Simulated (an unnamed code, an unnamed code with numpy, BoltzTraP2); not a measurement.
# Carriers in LiScSe2 (invented, CuAu-ordered zincblende type), part 2 of 2

How do electrons and holes move in LiScSe2 (invented, CuAu-ordered zincblende type)? Find the band edges, their curvature and the transport coefficients against doping.

unnamed code; DFT PBE, scalar-relativistic, plane waves, PAW.

So far. Step 6 (Band mesh and path): On this path the gap is indirect, 2.38 eV, with the valence top at Z and the conduction bottom between X and M. The least direct gap is 2.84 eV. Step 9 (Effective masses): The refined gap is 2.383 eV, 27 meV under the value on the ground-state mesh, which misses an extremum.

### Step 10. Boltzmann transport at constant relaxation time

The bands are interpolated by star functions and summed on a fine mesh. With rigid bands and one relaxation time τ, the Seebeck coefficient is free of τ and the conductivities scale with it.

This step: DFT PBE, scalar-relativistic, plane waves, PAW (unnamed code with numpy post-processing).

Numbers from this step:

| Item | Value |
| --- | --- |
| hole density-of-states mass at 300 K | 5.09 m_e, all valleys |
| electron density-of-states mass at 300 K | 4.61 m_e, all valleys; rough where light |
| gap used | 2.383 eV |

Rigid bands, constant relaxation time; rows that the mesh does not resolve are left out; y agrees with x. Transport, by row, the first 40 of 48 rows:

| T (K) | doping (cm^-3, + holes) | mu - E_VBM (eV) | S x (uV/K) | S z (uV/K) | sigma/tau x (1/(Ω m s)) | sigma/tau z (1/(Ω m s)) | kappa_e/tau x (W/(m K s)) | kappa_e/tau z (W/(m K s)) | S² sigma/tau x (W/(m K² s)) | S² sigma/tau z (W/(m K² s)) | R_H, B along z (cm³/C) | Lorenz number (1e-8 V²/K²) | conductivity mass (m_e) | minority/majority carriers | mean S with tau ~ 1/DOS (uV/K) |
| --- | --- | --- | --- | --- | --- | --- | --- | --- | --- | --- | --- | --- | --- | --- | --- |
| 300 | -1.00e21 | 2.46 | -125.2 | -77.9 | 1.27e19 | 1.03e19 | 8.38e13 | 5.21e13 | 1.99e11 | 6.24e10 | -0.00478 | 2.05 | 2.37 | 1.40e-42 | -79.2 |
| 300 | -3.00e20 | 2.4 | -211 | -171.9 | 3.41e18 | 3.57e18 | 2.18e13 | 1.55e13 | 1.52e11 | 1.05e11 | -0.0159 | 1.89 | 2.44 | 4.70e-41 | -169.8 |
| 300 | -1.00e20 | 2.363 | -298.8 | -265 | 1.12e18 | 1.23e18 | 6.93e12 | 5.03e12 | 9.97e10 | 8.64e10 | -0.0469 | 1.82 | 2.44 | 5.80e-40 | -259 |
| 300 | -3.00e19 | 2.329 | -399.9 | -368.3 | 3.34e17 | 3.74e17 | 2.05e12 | 1.49e12 | 5.34e10 | 5.07e10 | -0.156 | 1.79 | 2.43 | 7.10e-39 | -360.2 |
| 300 | -1.00e19 | 2.3 | -493.8 | -462.8 | 1.11e17 | 1.25e17 | 6.80e11 | 4.94e11 | 2.72e10 | 2.68e10 | -0.466 | 1.78 | 2.43 | 6.60e-38 | -454.1 |
| 300 | -3.00e18 | 2.269 | -597.3 | -566.5 | 3.34e16 | 3.75e16 | 2.04e11 | 1.48e11 | 1.19e10 | 1.20e10 | -1.55 | 1.77 | 2.43 | 7.40e-37 | -557.6 |
| 300 | -1.00e18 | 2.24 | -691.9 | -661.2 | 1.11e16 | 1.25e16 | 6.79e10 | 4.94e10 | 5.33e9 | 5.47e9 | -4.66 | 1.77 | 2.43 | 6.70e-36 | -652.2 |
| 300 | -1.00e17 | 2.181 | -890.3 | -859.6 | 1.11e15 | 1.25e15 | 6.78e9 | 4.94e9 | 8.83e8 | 9.25e8 | -46.6 | 1.77 | 2.43 | 6.70e-34 | -850.6 |
| 300 | 1.00e17 | 0.2059 | 924.1 | 888.6 | 1.17e15 | 8.22e14 | 7.90e9 | 3.80e9 | 1.00e9 | 6.49e8 | 63.5 | 2.06 | 2.67 | 6.70e-34 | 845 |
| 300 | 1.00e18 | 0.1464 | 725.7 | 690.2 | 1.17e16 | 8.22e15 | 7.90e10 | 3.80e10 | 6.18e9 | 3.91e9 | 6.35 | 2.06 | 2.67 | 6.70e-36 | 646.6 |
| 300 | 3.00e18 | 0.1179 | 631.1 | 595.6 | 3.52e16 | 2.46e16 | 2.37e11 | 1.14e11 | 1.40e10 | 8.74e9 | 2.11 | 2.06 | 2.67 | 7.40e-37 | 552 |
| 300 | 1.00e19 | 0.0866 | 527.7 | 492.1 | 1.17e17 | 8.20e16 | 7.91e11 | 3.80e11 | 3.27e10 | 1.99e10 | 0.633 | 2.06 | 2.67 | 6.60e-38 | 448.6 |
| 300 | 3.00e19 | 0.0576 | 433.8 | 398 | 3.52e17 | 2.45e17 | 2.38e12 | 1.14e12 | 6.63e10 | 3.88e10 | 0.21 | 2.07 | 2.67 | 7.20e-39 | 354.9 |
| 300 | 1.00e20 | 0.0245 | 333 | 296.3 | 1.18e18 | 8.07e17 | 7.97e12 | 3.78e12 | 1.31e11 | 7.09e10 | 0.0615 | 2.08 | 2.67 | 6.00e-40 | 254.5 |
| 300 | 3.00e20 | -0.0094 | 246.2 | 207.2 | 3.55e18 | 2.34e18 | 2.41e13 | 1.11e13 | 2.15e11 | 1.00e11 | 0.0193 | 2.1 | 2.69 | 5.40e-41 | 168.8 |
| 300 | 1.00e21 | -0.057 | 164.6 | 118.9 | 1.20e19 | 6.87e18 | 8.02e13 | 3.41e13 | 3.27e11 | 9.72e10 | 0.00475 | 2.09 | 2.73 | 2.60e-42 | 92.8 |
| 600 | -1.00e21 | 2.435 | -192.6 | -122.4 | 1.33e19 | 7.86e18 | 1.46e14 | 5.14e13 | 4.95e11 | 1.18e11 | -0.00451 | 1.65 | 2.45 | 3.40e-21 | -136.4 |
| 600 | -3.00e20 | 2.352 | -291.6 | -225.3 | 3.84e18 | 2.72e18 | 4.20e13 | 1.62e13 | 3.26e11 | 1.38e11 | -0.0153 | 1.61 | 2.44 | 5.70e-20 | -233.9 |
| 600 | -1.00e20 | 2.289 | -384.7 | -320 | 1.26e18 | 9.41e17 | 1.38e13 | 5.46e12 | 1.87e11 | 9.63e10 | -0.0461 | 1.59 | 2.44 | 5.80e-19 | -326.9 |
| 600 | -3.00e19 | 2.224 | -487.8 | -423.8 | 3.77e17 | 2.86e17 | 4.13e12 | 1.64e12 | 8.98e10 | 5.13e10 | -0.154 | 1.59 | 2.44 | 6.70e-18 | -430.1 |
| 600 | -1.00e19 | 2.167 | -582.3 | -518.4 | 1.26e17 | 9.56e16 | 1.37e12 | 5.47e11 | 4.26e10 | 2.57e10 | -0.462 | 1.58 | 2.44 | 6.10e-17 | -524.6 |
| 600 | -3.00e18 | 2.104 | -686 | -622.2 | 3.76e16 | 2.87e16 | 4.12e11 | 1.64e11 | 1.77e10 | 1.11e10 | -1.54 | 1.58 | 2.44 | 6.80e-16 | -628.3 |
| 600 | -1.00e18 | 2.048 | -780.7 | -716.9 | 1.26e16 | 9.58e15 | 1.37e11 | 5.47e10 | 7.65e9 | 4.92e9 | -4.62 | 1.58 | 2.44 | 6.10e-15 | -722.9 |
| 600 | -1.00e17 | 1.929 | -979.1 | -915.3 | 1.26e15 | 9.58e14 | 1.37e10 | 5.47e9 | 1.20e9 | 8.03e8 | -46.2 | 1.58 | 2.44 | 6.10e-13 | -921.3 |
| 600 | 1.00e17 | 0.4744 | 1019 | 972.5 | 1.18e15 | 5.74e14 | 1.06e10 | 4.68e9 | 1.23e9 | 5.43e8 | 42.8 | 1.47 | 2.88 | 6.10e-13 | 955.8 |
| 600 | 1.00e18 | 0.3554 | 820.2 | 774.1 | 1.18e16 | 5.74e15 | 1.06e11 | 4.68e10 | 7.95e9 | 3.44e9 | 4.28 | 1.47 | 2.88 | 6.10e-15 | 757.4 |
| 600 | 3.00e18 | 0.2985 | 725.6 | 679.4 | 3.55e16 | 1.72e16 | 3.19e11 | 1.40e11 | 1.87e10 | 7.95e9 | 1.42 | 1.47 | 2.88 | 6.80e-16 | 662.8 |
| 600 | 1.00e19 | 0.2362 | 621.9 | 575.8 | 1.18e17 | 5.74e16 | 1.06e12 | 4.68e11 | 4.57e10 | 1.90e10 | 0.427 | 1.47 | 2.88 | 6.10e-17 | 559.2 |
| 600 | 3.00e19 | 0.179 | 527.3 | 481.3 | 3.55e17 | 1.72e17 | 3.19e12 | 1.40e12 | 9.86e10 | 3.97e10 | 0.142 | 1.47 | 2.88 | 6.70e-18 | 464.9 |
| 600 | 1.00e20 | 0.1157 | 424 | 378.1 | 1.18e18 | 5.67e17 | 1.06e13 | 4.67e12 | 2.13e11 | 8.10e10 | 0.0421 | 1.47 | 2.88 | 5.90e-19 | 362.7 |
| 600 | 3.00e20 | 0.0558 | 330.6 | 285.2 | 3.55e18 | 1.66e18 | 3.14e13 | 1.39e13 | 3.88e11 | 1.35e11 | 0.0137 | 1.46 | 2.9 | 6.20e-20 | 272.3 |
| 600 | 1.00e21 | -0.0168 | 230.1 | 187.3 | 1.18e19 | 5.06e18 | 1.02e14 | 4.57e13 | 6.25e11 | 1.77e11 | 0.00376 | 1.45 | 2.95 | 4.60e-21 | 182.5 |
| 900 | -1.00e21 | 2.393 | -228.4 | -151.5 | 1.30e19 | 5.89e18 | 1.72e14 | 4.43e13 | 6.80e11 | 1.35e11 | -0.0043 | 1.35 | 2.65 | 7.50e-14 | -173.4 |
| 900 | -3.00e20 | 2.283 | -330.8 | -255.8 | 3.88e18 | 2.01e18 | 5.12e13 | 1.39e13 | 4.24e11 | 1.31e11 | -0.0146 | 1.32 | 2.6 | 1.00e-12 | -273.7 |
| 900 | -1.00e20 | 2.193 | -425.1 | -350.7 | 1.29e18 | 6.94e17 | 1.70e13 | 4.68e12 | 2.33e11 | 8.53e10 | -0.0439 | 1.32 | 2.59 | 9.90e-12 | -367.4 |
| 900 | -3.00e19 | 2.098 | -528.7 | -454.6 | 3.86e17 | 2.11e17 | 5.10e12 | 1.41e12 | 1.08e11 | 4.35e10 | -0.146 | 1.31 | 2.58 | 1.10e-10 | -470.8 |
| 900 | -1.00e19 | 2.013 | -623.3 | -549.3 | 1.28e17 | 7.05e16 | 1.70e12 | 4.71e11 | 4.99e10 | 2.13e10 | -0.44 | 1.31 | 2.58 | 1.00e-9 | -565.4 |
| 900 | -3.00e18 | 1.919 | -727 | -653 | 3.85e16 | 2.12e16 | 5.10e11 | 1.41e11 | 2.04e10 | 9.03e9 | -1.47 | 1.31 | 2.58 | 1.10e-8 | -669.1 |
| 900 | -1.00e18 | 1.834 | -821.7 | -747.7 | 1.28e16 | 7.06e15 | 1.70e11 | 4.71e10 | 8.67e9 | 3.95e9 | -4.4 | 1.31 | 2.58 | 1.00e-7 | -763.8 |
| 900 | -1.00e17 | 1.655 | -1020 | -946.1 | 1.28e15 | 7.06e14 | 1.71e10 | 4.75e9 | 1.34e9 | 6.32e8 | -44 | 1.32 | 2.58 | 1.00e-5 | -962.2 |

Mean of the diagonal. Table of Seebeck coefficient by p-type doping:

| p-type doping (cm^-3) | 300 K (μV/K) | 600 K (μV/K) | 900 K (μV/K) |
| --- | --- | --- | --- |
| 1.0e17 | 912 | 1003 | 1041 |
| 1.0e18 | 714 | 805 | 842 |
| 3.0e18 | 619 | 710 | 748 |
| 1.0e19 | 516 | 606 | 644 |
| 3.0e19 | 422 | 512 | 549 |
| 1.0e20 | 321 | 409 | 446 |
| 3.0e20 | 233 | 316 | 352 |
| 1.0e21 | 149 | 216 | 249 |

The density of states has structure finer than the step of the table below, so its rows give means over 0.1 eV, whole bins alone (the curve runs from -1.5 to 3.88 eV). Peaks (eV: height): -0.94: 16.6, -0.56: 7.62, -0.16: 7.60, 2.84: 11.2, 3.12: 8.92, 3.34: 12.1.

Table of density of states by energy, zero at the valence-band maximum; means over each step:

| energy (eV) | density of states (states/eV/cell) |
| --- | --- |
| -1.4 | 2.73 |
| -1.3 | 4.08 |
| -1.2 | 4.57 |
| -1.1 | 7.24 |
| -1.0 | 9.42 |
| -0.9 | 10.9 |
| -0.8 | 4.47 |
| -0.7 | 5.84 |
| -0.6 | 6.58 |
| -0.5 | 5.78 |
| -0.4 | 5.26 |
| -0.3 | 4.55 |
| -0.2 | 5.31 |
| -0.1 | 3.98 |
| 0.0 | 0.606 |
| 0.1 | 0 |
| 0.2 | 0 |
| 0.3 | 0 |
| 0.4 | 0 |
| 0.5 | 0 |
| 0.6 | 0 |
| 0.7 | 0 |
| 0.8 | 0 |
| 0.9 | 0 |
| 1.0 | 0 |
| 1.1 | 0 |
| 1.2 | 0 |
| 1.3 | 0 |
| 1.4 | 0 |
| 1.5 | 0 |
| 1.6 | 0 |
| 1.7 | 0 |
| 1.8 | 0 |
| 1.9 | 0 |
| 2.0 | 0 |
| 2.1 | 0 |
| 2.2 | 0 |
| 2.3 | 0 |
| 2.4 | 0.815 |
| 2.5 | 2.04 |
| 2.6 | 3.15 |
| 2.7 | 3.72 |
| 2.8 | 6.97 |
| 2.9 | 6.88 |
| 3.0 | 3.63 |
| 3.1 | 5.25 |
| 3.2 | 5.87 |
| 3.3 | 8.37 |
| 3.4 | 6.75 |
| 3.5 | 3.71 |
| 3.6 | 4.89 |
| 3.7 | 4.27 |
| 3.8 | 3.25 |

Settings: bands on 14×14×10 points, 1385 star functions (5 a point), sums on 81×81×55; no shift of the gap.

The thermal density-of-states mass of electrons, 4.6 mₑ, differs from 4.1 mₑ from the curvature and the valley count: higher valleys or non-parabolic bands add states within kT.

### Step 11. BoltzTraP2

BoltzTraP2 reads the same dense bands, as an independent check.

This step: DFT PBE, scalar-relativistic, plane waves, PAW; rigid bands, constant relaxation time (BoltzTraP2 26.3.1).

Started as:

```sh
btp2 -vv -n 2 interpolate -m 5 -e -0.11 -E 0.11 boltztrap.boltztrap
btp2 -vv -n 2 integrate interpolation.bt2 250:800:250
```

Wall time 3.7 s (2 threads of Arm Neoverse V2, shared host); peak memory 0.6 GiB.

Resolved: 1.6 or more steps of the interpolation mesh to the thermal or Fermi wavevector, and some 400 points in the thermal shell; interpolated between the rows of .condtens and .halltens to the stated doping; y agrees with x. Transport, by row:

| T (K) | doping (cm^-3, + holes) | mu - E_VBM (eV) | S x (uV/K) | S z (uV/K) | sigma/tau x (1/(Ω m s)) | sigma/tau z (1/(Ω m s)) | kappa_e/tau x (W/(m K s)) | kappa_e/tau z (W/(m K s)) | R_H xyz, B along z (cm³/C) | resolved by the mesh |
| --- | --- | --- | --- | --- | --- | --- | --- | --- | --- | --- |
| 250 | -1.00e21 | 2.462 | -107.8 | -67.6 | 1.25e19 | 1.06e19 | 7.04e13 | 4.84e13 | -0.00484 | yes |
| 250 | -3.00e20 | 2.404 | -188.1 | -156.7 | 3.27e18 | 3.65e18 | 1.78e13 | 1.45e13 | -0.016 | yes |
| 250 | -1.00e20 | 2.372 | -272.9 | -247.4 | 1.08e18 | 1.27e18 | 5.62e12 | 4.67e12 | -0.0466 | yes |
| 250 | -3.00e19 | 2.343 | -372.8 | -349.7 | 3.26e17 | 3.87e17 | 1.65e12 | 1.38e12 | -0.154 | yes |
| 250 | -1.00e19 | 2.319 | -466.4 | -443.9 | 1.09e17 | 1.30e17 | 5.47e11 | 4.60e11 | -0.461 | yes |
| 250 | -1.00e18 | 2.269 | -664.2 | -642.1 | 1.09e16 | 1.30e16 | 5.43e10 | 4.58e10 | -4.61 | yes |
| 250 | 1.00e18 | 0.1157 | 690.9 | 665.9 | 1.18e16 | 8.67e15 | 6.61e10 | 3.57e10 | 7.08 | yes |
| 250 | 1.00e19 | 0.0657 | 493 | 467.9 | 1.18e17 | 8.66e16 | 6.65e11 | 3.58e11 | 0.706 | yes |
| 250 | 3.00e19 | 0.0414 | 399.5 | 374.1 | 3.53e17 | 2.59e17 | 2.00e12 | 1.07e12 | 0.234 | yes |
| 250 | 1.00e20 | 0.013 | 299.7 | 273.3 | 1.18e18 | 8.51e17 | 6.77e12 | 3.58e12 | 0.0685 | yes |
| 250 | 3.00e20 | -0.0171 | 216.1 | 186.5 | 3.53e18 | 2.45e18 | 2.09e13 | 1.06e13 | 0.0214 | yes |
| 250 | 1.00e21 | -0.0618 | 143.9 | 104.6 | 1.19e19 | 7.19e18 | 7.09e13 | 3.24e13 | 0.0051 | yes |
| 500 | -1.00e21 | 2.445 | -175.1 | -110.1 | 1.32e19 | 8.62e18 | 1.29e14 | 5.36e13 | -0.00464 | yes |
| 500 | -3.00e20 | 2.37 | -271.2 | -211.5 | 3.72e18 | 2.99e18 | 3.65e13 | 1.69e13 | -0.0157 | yes |
| 500 | -1.00e20 | 2.316 | -363.2 | -305.7 | 1.22e18 | 1.03e18 | 1.19e13 | 5.66e12 | -0.0473 | yes |
| 500 | -3.00e19 | 2.262 | -466 | -409.3 | 3.64e17 | 3.14e17 | 3.55e12 | 1.70e12 | -0.158 | yes |
| 500 | -1.00e19 | 2.214 | -560.3 | -503.9 | 1.21e17 | 1.05e17 | 1.18e12 | 5.66e11 | -0.473 | yes |
| 500 | -1.00e18 | 2.114 | -758.5 | -702.3 | 1.21e16 | 1.05e16 | 1.18e11 | 5.66e10 | -4.73 | yes |
| 500 | 1.00e18 | 0.2826 | 800.2 | 751.6 | 1.19e16 | 6.38e15 | 1.04e11 | 4.29e10 | 4.73 | yes |
| 500 | 1.00e19 | 0.1832 | 601.9 | 553.4 | 1.19e17 | 6.38e16 | 1.05e12 | 4.32e11 | 0.472 | yes |
| 500 | 3.00e19 | 0.1355 | 507.5 | 459 | 3.57e17 | 1.91e17 | 3.13e12 | 1.30e12 | 0.157 | yes |
| 500 | 1.00e20 | 0.0823 | 404.8 | 356.1 | 1.19e18 | 6.29e17 | 1.04e13 | 4.30e12 | 0.0463 | yes |
| 500 | 3.00e20 | 0.0314 | 312.7 | 263.8 | 3.58e18 | 1.83e18 | 3.08e13 | 1.28e13 | 0.0148 | yes |
| 500 | 1.00e21 | -0.032 | 215.8 | 167.5 | 1.20e19 | 5.51e18 | 9.85e13 | 4.10e13 | 0.00393 | yes |
| 750 | -1.00e21 | 2.416 | -213 | -137.8 | 1.33e19 | 6.79e18 | 1.63e14 | 4.77e13 | -0.00442 | yes |
| 750 | -3.00e20 | 2.319 | -314.1 | -241.7 | 3.89e18 | 2.33e18 | 4.81e13 | 1.51e13 | -0.015 | yes |
| 750 | -1.00e20 | 2.243 | -407.9 | -336.5 | 1.28e18 | 8.07e17 | 1.59e13 | 5.10e12 | -0.0452 | yes |
| 750 | -3.00e19 | 2.163 | -511.4 | -440.3 | 3.84e17 | 2.45e17 | 4.77e12 | 1.54e12 | -0.151 | yes |
| 750 | -1.00e19 | 2.092 | -605.9 | -534.9 | 1.28e17 | 8.21e16 | 1.59e12 | 5.12e11 | -0.453 | yes |
| 750 | -1.00e18 | 1.943 | -804.3 | -733.4 | 1.28e16 | 8.22e15 | 1.58e11 | 5.12e10 | -4.53 | yes |
| 750 | 1.00e18 | 0.4686 | 838.5 | 802.5 | 1.15e16 | 5.00e15 | 1.07e11 | 5.33e10 | 3.97 | yes |
| 750 | 1.00e19 | 0.3197 | 640.1 | 604.2 | 1.15e17 | 5.00e16 | 1.07e12 | 5.34e11 | 0.396 | yes |
| 750 | 3.00e19 | 0.2484 | 545.5 | 509.7 | 3.45e17 | 1.50e17 | 3.22e12 | 1.60e12 | 0.132 | yes |
| 750 | 1.00e20 | 0.1696 | 441.9 | 406.4 | 1.15e18 | 4.95e17 | 1.07e13 | 5.34e12 | 0.0393 | yes |
| 750 | 3.00e20 | 0.0959 | 347.7 | 313.1 | 3.44e18 | 1.46e18 | 3.19e13 | 1.60e13 | 0.0129 | yes |
| 750 | 1.00e21 | 0.0087 | 244.9 | 214.2 | 1.14e19 | 4.53e18 | 1.04e14 | 5.31e13 | 0.00365 | yes |

### Step 12. Results

```
gap                                                      : 2.383 eV, indirect
valence-band maximum                                     : Z
conduction-band minimum                                  : k = (0.39, -0.5, 0)
electron masses (mₑ)                                     : 0.991, 1.75, 2.51
electron valleys                                         : 4
hole masses along [100], from the top branch down (mₑ)   : 8.26, 0.686
hole masses along [001], from the top branch down (mₑ)   : 2.71, 2.71
Seebeck coefficient at 300 K, n-type 1e19 cm⁻³ (x, y, z) : -494, -494, -463 µV/K
Seebeck coefficient at 300 K, p-type 1e19 cm⁻³ (x, y, z) : 528, 528, 492 µV/K
```

What this shows: LiScSe2 (invented, CuAu-ordered zincblende type) has an indirect gap of 2.38 eV at this level, from Z to k = (0.39, -0.5, 0), with conductivity masses of 1.5 mₑ (from the curvature) for electrons and 2.7 mₑ (thermal average) for holes. The thermal electron mass at 300 K is 2.4 mₑ, far from the curvature value, so the band is not a simple parabola over kT or further valleys take part. The conduction valley is anisotropic: its heaviest mass is 2.5 times its lightest. The valence top is 2-fold degenerate, so holes have several branches whose masses depend on direction. At 1e20 cm⁻³ and 300 K the power factor over τ is larger for holes, by a factor of 1.2; equal relaxation times are assumed, which favours heavy bands. Between 1e17 and 1e18 cm⁻³ the Seebeck coefficient of holes falls by 198 µV/K, the (k/e) ln 10 = 198 µV/K a decade of a non-degenerate gas. Semilocal functionals usually give gaps that are too small, and light masses that are too light along with them. Spin–orbit coupling is left out, which can shift and split bands of the heavier elements. The structure was built on a prototype and is not known to exist; its stability against other structures was not tested.

[Launcher and loader lines and one remark on files are left out of these logs.]

[Logs are printed without paths, hosts, clocks, repeated set-up lines and the standing remarks that a program may print on its own settings, such as how far it seeks lower states.]

[Hosts, paths, dates, database ids (printed as entryN), source tags and the programs' standing remarks are cut or masked in the printed files.]
